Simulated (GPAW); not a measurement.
# Mo chain with two C atoms in line: current against bias, fitted and tested on a withheld row

System: Mo chain with two C atoms in line, 14 Mo and 2 C in the cell. Cell as run: a = 9.000, b = 9.000, c = 33.990 Å, angles 90.0, 90.0, 90.0°, 16 atoms. From the study “The basis that the transmission of a Mo chain with two C atoms in line needs”.

Method: GPAW LCAO, PAW setups; Landauer transmission from Green's functions with principal layers (ASE), zero bias; GPAW LCAO, PAW setups; Landauer transmission from Green's functions with principal layers (ASE), zero bias (GPAW 26.7.0). Settings shared by all rows: DZP basis, PBE, grid spacing 0.2 Å, smearing width 0.1 eV, energies (-3, 3, 0.075) eV, broadening 0.0001 eV, 1×1×3 SCF mesh, 10 k-points along the leads, period 11.25 Å, temperature 500 K. The geometry was built from estimated bond lengths and not relaxed, so the numbers describe this model structure. The run had no spin polarisation, so a magnetic state, which chains and small molecules with open shells often have, wasn't tested. The currents use the zero-bias T(E) throughout, which holds only while the bias is small against the distance to the nearest feature.

Current through one cell, from the zero-bias transmission. not self-consistent under bias; the bias window is split evenly.

Computed values, one withheld:

| bias (V) | current (μA) |
| --- | --- |
| 0.1 | 16.4 |
| 0.2 | 32.7 |
| 0.5 | ? |
| 1 | 163.6 |
| 1.5 | 245.4 |
| 2 | 327.0 |

Choose a law, fit it, and give the withheld current (bias = 0.5 V).

**Law.** With a transmission fixed at zero bias and a window split evenly, the current is odd in the bias: the first term is the conductance and the next ones follow the change of the transmission across the window. In symbols, I = c1 V + c3 V³ + c5 V⁵, with current in μA.

**Fit.** Least squares on 5 rows gives c1 = 163.568, c3 = 0.052717 and c5 = -0.017445.

```csv
bias (V),computed,fit,computed − fit
0.1,16.4,16.36,0.04
0.2,32.7,32.71,-0.01
1,163.6,163.60,0.00
1.5,245.4,245.40,0.00
2,327.0,327.00,0.00
```

In this fit the linear term is a conductance of 2.11 G₀ (G₀ = 77.48 μS).

**Prediction.** At bias = 0.5 V the law predicts 81.79 μA. The computed value is 81.8 μA, within one unit of its last digit of the prediction. The row lies between fitted rows, so this is an interpolation. The miss is of the size of the rounding of the printed values.

Run time: 3.6 min on 1 thread of Arm Neoverse V1, shared host (GPAW, transmission, PBE, LCAO, Mo7C, 16 atoms, k-mesh 1×1×3, basis dzp, transverse mesh 1×1).

[Logs are printed without paths, hosts, clocks, repeated set-up lines and the standing remarks that a program may print on its own settings, such as how far it seeks lower states.]

[Hosts, paths, dates, database ids (printed as entryN), source tags and the programs' standing remarks are cut or masked in the printed files.]
